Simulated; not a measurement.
# Au-Os-Os-Au stack of (100) layers: electron–phonon coupling and resistivity, part 2 of 2

Each step names its level of theory.

So far, coupling constant λ: step 7 (coupling and resistivity: q 2×2×1, k 6×6×1, scattering 12×12×1, LDA) 0.296; step 8 (coupling and resistivity: q 3×3×1, k 9×9×1, scattering 12×12×1, LDA) 0.289; step 10 (coupling and resistivity: D4 dispersion, cold smearing of 0.4 eV, LDA D4) 0.261. Also log mean phonon energy ħω_log (meV): step 7 11.0; step 8 13.4; step 10 13.9.

In doubt: the program doubts the meshes or the phonons of the coupling sums (step 7), which bears on λ, Tc and transport values.

**11. Coupling and resistivity: scattering mesh 20×20×1**

The next rung changes the scattering mesh, which samples the Fermi surface.

This step: DFT LDA, scalar-relativistic, plane waves, PAW; PAW set soft_1.

input.yaml

```yaml
crystal:
  lattice:
    - [2.72246169, 0.0, 0.0]
    - [0.0, 2.72246169, 0.0]
    - [0.0, 0.0, 35.2952772987]
  atoms:
    - { symbol: Au, position: [0.0, 0.0, 0.1545965085] }
    - { symbol: Os, position: [0.5, 0.5, 0.2134924009] }
    - { symbol: Os, position: [0.0, 0.0, 0.2610084752] }
    - { symbol: Au, position: [0.5, 0.5, 0.3199043676] }
  periodic: [true, true, false]
kpoints:
  mp_grid: { grid: [9, 9, 1] }
hamiltonian:
  xc: lda
  pseudopotentials: { kind: paw, paw: { folder: soft_1 }, xc_functional: pbe }
scf:
  occupations: { method: methfessel_paxton, width: 0.2 }
output:
  eigenvalues: true
phonons:
  method: dfpt
  qmesh: [3, 3, 1]
  temperatures: { t_max: 1000, t_step: 50 }
  qpath:
    path: [[0.0, 0.0, 0.0], [0.0, 0.5, 0.0], [0.5, 0.5, 0.0], [0.0, 0.0, 0.0]]
    npoints: 10
  electrical_resistivity:
    mesh: [20, 20, 1]
    temperatures: [20.0, 50.0, 77.0, 100.0, 150.0, 200.0, 300.0, 400.0, 600.0, 800.0]
  superconductivity: { mesh: [20, 20, 1] }
```

Command:

```sh
> dft run input.yaml --threads 4 --pin off --max-ram 12288MiB --backend cpu --events-out ev --progress --plain --runs-dir out
```

Elapsed: 11 min, on 4 threads of Arm Neoverse V1, shared host; peak memory 3.7 GiB; 44 min of CPU time.

Numbers from this step:

```yaml
zero_point_energy: 0.1015 eV/cell
highest_frequency_solved_or_plainly_interpolated: 239.8 cm⁻¹
sheet_resistance_300k: 59.88 Ω/square, mean in the plane
resistivity_at_300_k: 21.14 μΩ cm, mean of the axes, of the whole cell with its vacuum
coupling_constant_lambda: 0.247
density_of_states_at_the_fermi_level: 1.253 states/eV a spin and cell
log_mean_phonon_energy_omega_log: 13.55 meV
transport_coupling_constant_lambda_tr: 0.2677, 0.2677, 0 (xx, yy, zz)
drude_plasma_energy: 3.748, 3.748, 0 eV (xx, yy, zz), of the whole cell with its vacuum
second_moment_phonon_energy_omega: 16.62 meV
```

By its own test the run is not converged in the mesh. λ = 0.247 and 59.9 Ω per square at 300 K, against 0.289 and 60.7 in the run with q 3×3×1, k 9×9×1, scattering 12×12×1 (-14.6 % and -1.3 %). The run's own test puts 7 % between its two finest meshes on the component of the resistivity at 300 K that moves most, more than that change. By the run's own test λ moves by 36 % between its two finest scattering meshes.

**12. Electron–phonon run: q 3×3×1, k 12×12×1, scattering 16×16×1**

The next rung changes the k mesh of the density and its response; the scattering mesh, which samples the Fermi surface.

Edit input.yaml of step 11 so:

```diff
@@ -12,3 +12,3 @@
 kpoints:
-  mp_grid: { grid: [9, 9, 1] }
+  mp_grid: { grid: [12, 12, 1] }
 hamiltonian:
@@ -28,4 +28,4 @@
   electrical_resistivity:
-    mesh: [20, 20, 1]
+    mesh: [16, 16, 1]
     temperatures: [20.0, 50.0, 77.0, 100.0, 150.0, 200.0, 300.0, 400.0, 600.0, 800.0]
-  superconductivity: { mesh: [20, 20, 1] }
+  superconductivity: { mesh: [16, 16, 1] }
```

Wall time 18 min (4 threads); peak memory 3.8 GiB.

Numbers from this step:

- highest frequency, solved or plainly interpolated: 239.5 cm⁻¹
- sheet resistance 300K: 59.47 Ω/square, mean in the plane
- resistivity at 300 K: 20.99 μΩ cm, mean of the axes, of the whole cell with its vacuum
- coupling constant λ: 0.272
- density of states at the Fermi level: 1.315 states/eV a spin and cell
- log mean phonon energy ħω_log: 14.16 meV
- transport coupling constant λ_tr: 0.2845, 0.2845, 0 (xx, yy, zz)
- Drude plasma energy: 3.952, 3.952, 0 eV (xx, yy, zz), of the whole cell with its vacuum
- second-moment phonon energy ħω₂: 17.07 meV

By its own test the run is not converged in the mesh. λ = 0.272 and 59.5 Ω per square at 300 K, against 0.289 and 60.7 in the run with q 3×3×1, k 9×9×1, scattering 12×12×1 (-5.9 % and -2.0 %). The run's own test puts 6 % between its two finest meshes on the component of the resistivity at 300 K that moves most, more than that change. By the run's own test λ moves by 38 % between its two finest scattering meshes.

**13. All levels side by side**

Times are for 4 threads of Arm Neoverse V1, shared host. Results by setting:

| no. | run | sheet resistance 300K (Ω/square, mean in the plane) | coupling constant λ | log mean phonon energy ħω_log (meV) | time | memory (GiB) |
| --- | --- | --- | --- | --- | --- | --- |
| 1 | q 2×2×1, k 6×6×1, scattering 12×12×1 | 66.52 | 0.2957 | 11.01 | 4.2 min | 2.5 |
| 2 | q 3×3×1, k 9×9×1, scattering 12×12×1 | 60.67 | 0.2891 | 13.41 | 12 min | 3.8 |
| 3 | q 3×3×1, k 9×9×1, scattering 20×20×1 | 59.88 | 0.247 | 13.55 | 11 min | 3.7 |
| 4 | q 3×3×1, k 12×12×1, scattering 16×16×1 | 59.47 | 0.272 | 14.16 | 18 min | 3.8 |

The runs together, line α²F. Eliashberg function α²F, α²F against phonon energy; read off at these points:

| phonon energy (meV) | q 2×2×1, k 6×6×1, scattering 12×12×1 | q 3×3×1, k 9×9×1, scattering 12×12×1 | q 3×3×1, k 9×9×1, scattering 20×20×1 | q 3×3×1, k 12×12×1, scattering 16×16×1 |
| --- | --- | --- | --- | --- |
| 1.0 | 0.00278 | 1.0e-4 | 3.8e-4 | 1.1e-4 |
| 2.0 | 0.00521 | 0.00107 | 0.00148 | 9.6e-4 |
| 3.0 | 0.00771 | 0.00282 | 0.00212 | 0.00199 |
| 4.0 | 0.0112 | 0.00571 | 0.00342 | 0.00333 |
| 5.0 | 0.0137 | 0.0101 | 0.00725 | 0.00661 |
| 6.0 | 0.0346 | 0.0191 | 0.0206 | 0.0152 |
| 7.0 | 0.0554 | 0.0682 | 0.0375 | 0.0496 |
| 8.0 | 0.0436 | 0.0582 | 0.0399 | 0.0383 |
| 9.0 | 0.0566 | 0.0556 | 0.0421 | 0.0393 |
| 10.0 | 0.0702 | 0.0692 | 0.0730 | 0.0678 |
| 11.0 | 0.0960 | 0.137 | 0.113 | 0.157 |
| 11.2 | 0.101 | 0.152 | 0.135 | 0.163 |
| 12.0 | 0.0912 | 0.102 | 0.109 | 0.136 |
| 12.5 | 0.0986 | 0.137 | 0.155 | 0.122 |
| 13.0 | 0.221 | 0.0955 | 0.110 | 0.0912 |
| 14.0 | 0.142 | 0.0925 | 0.0829 | 0.0730 |
| 15.0 | 0.145 | 0.0890 | 0.0723 | 0.0802 |
| 15.3 | 0.152 | 0.0988 | 0.0808 | 0.0914 |
| 16.0 | 0.114 | 0.145 | 0.128 | 0.158 |
| 16.2 | 0.126 | 0.165 | 0.138 | 0.157 |
| 16.5 | 0.148 | 0.162 | 0.138 | 0.162 |
| 17.0 | 0.102 | 0.123 | 0.104 | 0.131 |
| 18.0 | 0.0816 | 0.0872 | 0.0679 | 0.0914 |
| 19.0 | 0.0745 | 0.112 | 0.0737 | 0.0975 |
| 19.2 | 0.103 | 0.107 | 0.0691 | 0.0895 |
| 20.0 | 0.0339 | 0.0488 | 0.0334 | 0.0422 |
| 21.0 | 0.0430 | 0.0514 | 0.0474 | 0.0701 |
| 22.0 | 0.0447 | 0.0586 | 0.0546 | 0.102 |
| 23.0 | 0.0482 | 0.0541 | 0.0443 | 0.0649 |
| 24.0 | 0.0607 | 0.0569 | 0.0519 | 0.0658 |
| 25.0 | 0.0158 | 0.0582 | 0.0464 | 0.0522 |
| 26.0 | 0.0244 | 0.281 | 0.227 | 0.113 |
| 26.4 | 0.0307 | 0.297 | 0.247 | 0.205 |
| 26.8 | 0.105 | 0.116 | 0.105 | 0.295 |
| 27.0 | 0.130 | 0.108 | 0.0988 | 0.207 |
| 27.7 | 0.384 | 0.163 | 0.146 | 0.180 |
| 28.0 | 0.175 | 0.122 | 0.113 | 0.134 |
| 29.0 | 0.0920 | 0.0578 | - | - |

**14. All runs side by side**

Series, by row:

| run | change | level of theory | method | q mesh or supercell | k mesh | scattering mesh | smearing | N(E_F) (states/eV/spin) | lambda | omega_log (meV) | rho 300 K, whole cell (μΩ cm) | core-minutes | wall (s) |
| --- | --- | --- | --- | --- | --- | --- | --- | --- | --- | --- | --- | --- | --- |
| a | - | LDA, scalar-relativistic, PAW; PAW set soft_1 | dfpt | 2x2x1 | 6x6x1 | 12x12x1 | methfessel_paxton 0.2 | 1.374 | 0.2957 | 11.01 | 23.48 | 15 | 250 |
| b | - | LDA, scalar-relativistic, PAW; PAW set soft_1 | dfpt | 3x3x1 | 9x9x1 | 12x12x1 | methfessel_paxton 0.2 | 1.485 | 0.2891 | 13.41 | 21.41 | 46 | 730 |
| w0 | D4 dispersion, cold smearing of 0.4 eV | LDA+D4, scalar-relativistic, PAW; PAW set soft_1 | dfpt | 2x2x1 | 6x6x1 | 12x12x1 | cold 0.4 | 1.281 | 0.2611 | 13.88 | 20.59 | 15 | 250 |
| bf | scattering mesh 20×20×1 | LDA, scalar-relativistic, PAW; PAW set soft_1 | dfpt | 3x3x1 | 9x9x1 | 20x20x1 | methfessel_paxton 0.2 | 1.253 | 0.247 | 13.55 | 21.14 | 44 | 690 |
| c | - | LDA, scalar-relativistic, PAW; PAW set soft_1 | dfpt | 3x3x1 | 12x12x1 | 16x16x1 | methfessel_paxton 0.2 | 1.315 | 0.272 | 14.16 | 20.99 | 70 | 1100 |

**15. Results**

| Item | Value |
| --- | --- |
| run | LDA, q 3×3×1, k 12×12×1, scattering 16×16×1 |
| coupling constant λ | 0.272 |
| log mean phonon energy ħω_log | 14.2 meV |
| states at the Fermi level | 1.31 states/eV/spin/cell |
| sheet resistance at 300 K | 59.5 Ω per square |
| change between its two finest scattering meshes | λ 38 %, resistivity at 300 K 6 % |
| time of that run | 18 min |

What this shows: On the last rung that gave a resistivity at the base settings (q 3×3×1, k 12×12×1, scattering 16×16×1), Au-Os-Os-Au stack of (100) layers has λ = 0.27 and a phonon-limited sheet resistance of 59.5 Ω per square at 300 K. Across the runs of step 13 the sheet resistance 300K runs from 59.5 Ω/square, mean in the plane (q 3×3×1, k 12×12×1, scattering 16×16×1) to 66.5 Ω/square, mean in the plane (q 2×2×1, k 6×6×1, scattering 12×12×1), while the wall time spans a factor of 4.3. The coupling is weak (λ = 0.27), so phonons raise the electrons' mass at the Fermi surface by about 27 %, if this value holds on finer meshes. By the run's own test λ moves by 38 % between the two scattering meshes. Values of ρ(T) under 50 K rest on the softest modes, mostly interpolated ones, and are the least sure of the table. The high-temperature form ρ = 2π k_B T λ_tr/(ħ ε₀ ω_p²) gives 22.0 μΩ cm along x at 300 K, against 21.0 from the Boltzmann equation. By their share in the modes' patterns, Os atoms take 55 % of λ. The three lowest branches give 34 % of λ. By the run's own test, which takes the component that moves most, the resistivity at 300 K moves by 6 % between its two finest scattering meshes, so it is not converged. In the run quoted no mode is imaginary at the wavevectors of the 3×3×1 mesh; wavevectors off that mesh are interpolated. Only scattering by harmonic phonons counts; impurities, grain boundaries and thermal expansion are left out. The resistivity belongs to the whole cell, vacuum included; the sheet resistance is the quantity that does not depend on the vacuum. Spin–orbit coupling, left out here, matters for Au and Os. The PAW files were made for PBE; under other functionals the run regenerates their frozen core. With a dispersion correction, this version's phonons hold the C6 weights fixed as the atoms move. The c of the given cell is the typed one; the program laid its own vacuum and ran the layer in a cell 35.3 Å high. The structure was built by hand as an ordered model, and its stability against other phases was not tested.

[Logs are printed without paths, hosts, clocks, repeated set-up lines and the standing remarks that a program may print on its own settings, such as how far it seeks lower states.]

[Hosts, paths, dates, database ids (printed as entryN), source tags and the programs' standing remarks are cut or masked in the printed files.]
